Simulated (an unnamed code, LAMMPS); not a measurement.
# A ladder of settings on amorphous Si0.7Ge0.3 (120 atoms), part 3 of 3

Aim: see how far forces, energy and pressure of amorphous Si0.7Ge0.3 (120 atoms) move when the settings change, and what each change costs. A setting counts as converged where the r.m.s. difference of forces stays under 1 % of the r.m.s. force.

unnamed code; Kohn-Sham DFT, PBE, PAW (set soft_2), plane waves.

The cell: 84 Si and 36 Ge. The quench rate of 10 K/ps far exceeds what a furnace or splat quench reaches. The network of bonds at the start is that of the classical potential that made the cell. The Brillouin zone is sampled at Γ only, in a cell whose shortest periodic width is 14 Å.

So far. Step 6 (Support functions medium): Forces differ from the reference by 0.31 meV/Å r.m.s., 0.15 % of their size, well within a tolerance of 1 %; the energy by -0.60 meV/atom. It took 4.5 min and 15 cycles; the reference's time can't be set against it, since the two runs asked for unlike analyses. The two runs also began from different starting densities, which bears on cycles and time. Step 7 (Functional LDA): Forces differ from the reference by 51 meV/Å r.m.s., 24 % of their size; the pressure by -3.6 GPa.

## Step 9: What the reference run shows (continued)

Electrostatic potential energy in the bc plane at fractional x = 0.164, with atoms of Si and Ge within 0.2 Å of it. With pseudopotentials it is smooth inside the atoms' cores, unlike the true potential.

Ten even steps from '0' (-39 eV) to '9' (10 eV), each cell a mean:
```
999999999999999986000178765789999999999
999999998899999998533689888888889999889
999999888999999999988999999753247888788
999975446899999999999999999630025898889
999852013799999999999999999853357999999
999863235888889999999999999988899999999
989998788754468889986557898889999999999
889999999742358999852013788889999999887
279999999876689999852124799999999998410
058999998667899999987668999999866787200
578778973002689999876789999998744688643
874125873002689998521258999999877899998
973015888667899998410148999998777899999
987668999999999999754578767888545799999
999899999999999999999885212478767899999
999999999999999999999984101479999986678
899999999999999999999997655799999852236
999999999999999999999998899999999853236
999999999999999987789888999999888887788
999999999988888731137899987667889999999
999997667888888610016899972003799999999
999972001689999863358999973113799999999
999972001699999998777899987778999999999
999987657899999997311488877889999999999
```
Columns run along b (13.8 Å; values clipped at the 3rd and 97th percentile), rows up along c (13.8 Å). Atoms in or near the plane, at fractional coordinates: Si at (0.46, 0.15), Si at (0.97, 0.61), Si at (0.50, 0.98), Si at (0.17, 0.08), Ge at (0.16, 0.80), Ge at (0.55, 0.66), Ge at (0.77, 0.85), Ge at (0.65, 0.36), Ge at (0.52, 0.49).

Mean intrinsic-atomic-orbital charges: Ge -0.05, Si +0.02 e. Charges this small depend on the projection, at times even in sign. Within 0.4 eV of the Fermi level the largest share is Si p (53 % of the projected weight).

## Step 10: Local order

These statistics describe the geometry on which the runs were made.

Density 3.16 g/cm³, 21.76 Å³ an atom.

Pair distribution functions g(r), in bins of 0.2 Å:

| r (Å) | total | Si-Si | Si-Ge | Ge-Ge |
| --- | --- | --- | --- | --- |
| 2.20 | 0.03 | 0.06 | 0.00 | 0.00 |
| 2.40 | 5.05 | 5.68 | 4.60 | 3.75 |
| 2.60 | 0.86 | 0.36 | 1.31 | 1.47 |
| 2.80 | 0.06 | 0.00 | 0.05 | 0.42 |
| 3.00 | 0.06 | 0.10 | 0.04 | 0.00 |
| 3.20 | 0.14 | 0.14 | 0.13 | 0.16 |
| 3.40 | 0.41 | 0.42 | 0.39 | 0.41 |
| 3.60 | 1.09 | 1.06 | 1.16 | 1.00 |
| 3.80 | 1.82 | 1.92 | 1.92 | 0.89 |
| 4.00 | 1.82 | 1.74 | 1.94 | 1.80 |
| 4.20 | 1.61 | 1.81 | 1.23 | 2.29 |
| 4.40 | 1.04 | 1.08 | 1.02 | 0.91 |
| 4.60 | 0.74 | 0.67 | 0.78 | 0.92 |
| 4.80 | 0.93 | 0.72 | 1.21 | 0.83 |
| 5.00 | 0.80 | 0.85 | 0.85 | 0.26 |
| 5.20 | 0.80 | 0.70 | 0.89 | 1.01 |
| 5.40 | 0.93 | 0.95 | 0.94 | 0.77 |
| 5.60 | 0.99 | 1.07 | 0.86 | 1.18 |
| 5.80 | 0.99 | 0.98 | 1.03 | 0.91 |
| 6.00 | 1.10 | 1.15 | 1.12 | 0.80 |
| 6.20 | 1.00 | 0.94 | 1.02 | 1.12 |
| 6.40 | 0.84 | 0.83 | 0.84 | 0.94 |
| 6.60 | 0.90 | 0.95 | 0.83 | 0.88 |
| 6.80 | 0.92 | 0.86 | 0.99 | 0.87 |

Bonds by pair of elements; cutoffs follow the first minimum of g(r), held within bounds set by covalent radii, and pairs that aren't listed don't count as bonded:

| pair A-B | cutoff (Å) | bonds | mean length (Å) | spread (Å) | shortest (Å) | B about A | A about B |
| --- | --- | --- | --- | --- | --- | --- | --- |
| Si-Si | 2.83 | 119 | 2.40 | 0.062 | 2.30 | 2.83 | 2.83 |
| Si-Ge | 2.93 | 105 | 2.47 | 0.072 | 2.34 | 1.25 | 2.92 |
| Ge-Ge | 2.98 | 22 | 2.50 | 0.107 | 2.39 | 1.22 | 1.22 |

How many atoms have how many bonded neighbours:

| element | mean | 3 | 4 | 5 |
| --- | --- | --- | --- | --- |
| Ge | 4.14 | 1 | 29 | 6 |
| Si | 4.08 | 0 | 77 | 7 |

Bond angles (no mean is given where the spread exceeds 20°):

| angle | count | mean (°) | spread (°) |
| --- | --- | --- | --- |
| Si-Si-Si | 261 | 110 | 12.6 |
| Ge-Si-Si | 217 | 108 | 13.8 |
| Si-Ge-Si | 115 | 109 | 15.8 |
| Ge-Ge-Si | 103 | 107 | 14.3 |
| Ge-Si-Ge | 54 | 109 | 13.9 |

Bond length by coordination (bonds to H left out):

| element | coordination | atoms | mean bond length (Å) |
| --- | --- | --- | --- |
| Ge | 3 | 1 | 2.39 |
| Ge | 4 | 29 | 2.46 |
| Ge | 5 | 6 | 2.56 |
| Si | 4 | 77 | 2.41 |
| Si | 5 | 7 | 2.52 |

Rings of the network by King's shortest-path rule, up to 12 atoms, one path for each pair of neighbours; H, halogens, alkali and alkaline-earth atoms are left out, and the last column divides by all other atoms, bonded or not:

| ring size (atoms) | rings | per network atom |
| --- | --- | --- |
| 3 | 3 | 0.025 |
| 4 | 7 | 0.058 |
| 5 | 69 | 0.575 |
| 6 | 95 | 0.792 |
| 7 | 54 | 0.45 |
| 8 | 4 | 0.033 |
| 9 | 1 | 0.008 |

For some of the pairs, g(r) has its first main peak near 2.4 Å (Si-Si), 2.5 Å (Si-Ge) and 2.5 Å (Ge-Ge). By these cutoffs 81 % of Ge atoms have 4 and 92 % of Si atoms have 4 bonded neighbours. The Si-Si-Si angle averages 110° with a spread of 13°. Rings of 6 atoms are the most common (41 % of those counted); sizes run from 3 to 9.

The surroundings of Si35, which bears the longest force, nearest first, numbered as they follow in the input and with coordinates relative to it.

| atom | x | y | z | distance (Å) | bonds | intrinsic-atomic-orbital charge (e) | Fx | Fy | Fz (eV/Å) |
| --- | --- | --- | --- | --- | --- | --- | --- | --- | --- |
| Si35 | 0.00 | 0.00 | 0.00 | 0.00 | 4 | 0.02 | 0.72 | 0.15 | 0.35 |
| Si74 | 1.42 | -1.96 | 0.25 | 2.43 | 4 | 0.01 | 0.15 | 0.21 | -0.50 |
| Ge116 | 1.37 | 1.13 | 1.74 | 2.49 | 4 | -0.04 | -0.30 | 0.01 | 0.29 |
| Si72 | 0.38 | 0.76 | -2.43 | 2.58 | 5 | 0.00 | -0.38 | -0.37 | -0.21 |
| Ge88 | -2.68 | -0.46 | 0.20 | 2.72 | 5 | -0.10 | -0.25 | 0.14 | 0.09 |
| Si56 | -1.96 | -0.17 | -2.31 | 3.03 | 5 | 0.05 | 0.37 | 0.39 | -0.10 |
| Ge86 | 1.61 | 2.68 | -1.32 | 3.39 | 4 | -0.06 | -0.22 | -0.04 | -0.04 |
| Si48 | 0.78 | -2.80 | -1.85 | 3.45 | 4 | 0.03 | -0.18 | 0.09 | 0.26 |
| Si81 | -2.09 | -2.22 | 1.84 | 3.56 | 4 | 0.03 | -0.03 | 0.06 | 0.09 |
| Ge118 | 0.29 | -2.85 | 2.13 | 3.57 | 4 | -0.04 | -0.16 | -0.15 | 0.02 |

The column of bonds counts only the pairs Si-Si within 2.83 Å, Si-Ge within 2.93 Å, Ge-Ge within 2.98 Å; other neighbours, such as metal atoms beside each other in a compound, aren't counted, and periodic images can show an atom twice.

## Step 11: Results

| Item | Value |
| --- | --- |
| free energy per atom | -1733.3221 eV/atom |
| pressure | -0.4287 GPa |
| r.m.s. force component | 0.2106 eV/Å |
| wall time of the 5 DFT runs | 12 min |

**Reading.** No finished run tests a higher cutoff or a denser k-mesh on its own, so convergence there is open, and in a cell without a clear gap sampling can be the largest error. Of the numerical variants, support functions medium (0.15 %) stays within 1 % of the reference. Among the changes of functional, dispersion, potentials or spin set against this reference, functional r2SCAN (500 eV) moves the forces most, by 74 meV/Å r.m.s. (35 %). At 120 atoms the run with support functions medium takes roughly 3.7 times the time of plane waves (whose run also made extra analyses, so the like-for-like ratio is larger), in 15 SCF cycles against 12. Differences between support functions and plane waves include what basis error the plane-wave run still has.

Counting bands leaves a spacing of only 0.042 eV (at Γ alone), which the smearing bridges: 2 levels are partly filled by over 2 %, so a gap, if any, is small at this level. Counting bonds as in the table, 81 % of Ge atoms have 4 and 92 % of Si atoms have 4 bonded neighbours.

**Limits.** The geometry was minimised with a classical potential after classical dynamics and isn't relaxed at this level: its force components are 0.21 eV/Å r.m.s.

Wall times in the study that this comes from, which may hold more runs than are used here (Si7Ge3, 120 atoms), on shared hosts:

| program | run | level | k-mesh | cutoff | hardware | wall time |
| --- | --- | --- | --- | --- | --- | --- |
| unnamed code | SCF and DOS | PBE | 1×1×1 | 420 eV | 4 threads of Arm Neoverse V1 | 74 s |
| unnamed code | SCF and DOS | r2SCAN | 1×1×1 | 500 eV | 4 threads of Arm Neoverse V1 | 3.5 min |
| unnamed code | SCF and DOS | – | 1×1×1 | 420 eV | 4 threads of Arm Neoverse V1 | 99 s |
| unnamed code | SCF and DOS | PBE, medium-accuracy support functions | 1×1×1 | 420 eV | 4 threads of Arm Neoverse V1 | 4.5 min |
| unnamed code | SCF and DOS | LDA | 1×1×1 | 420 eV | 4 threads of Arm Neoverse V1 | 68 s |

[Logs are printed without paths, hosts, clocks, repeated set-up lines and the standing remarks that a program may print on its own settings, such as how far it seeks lower states.]

[Hosts, paths, dates, database ids (printed as entryN), source tags and the programs' standing remarks are cut or masked in the printed files.]
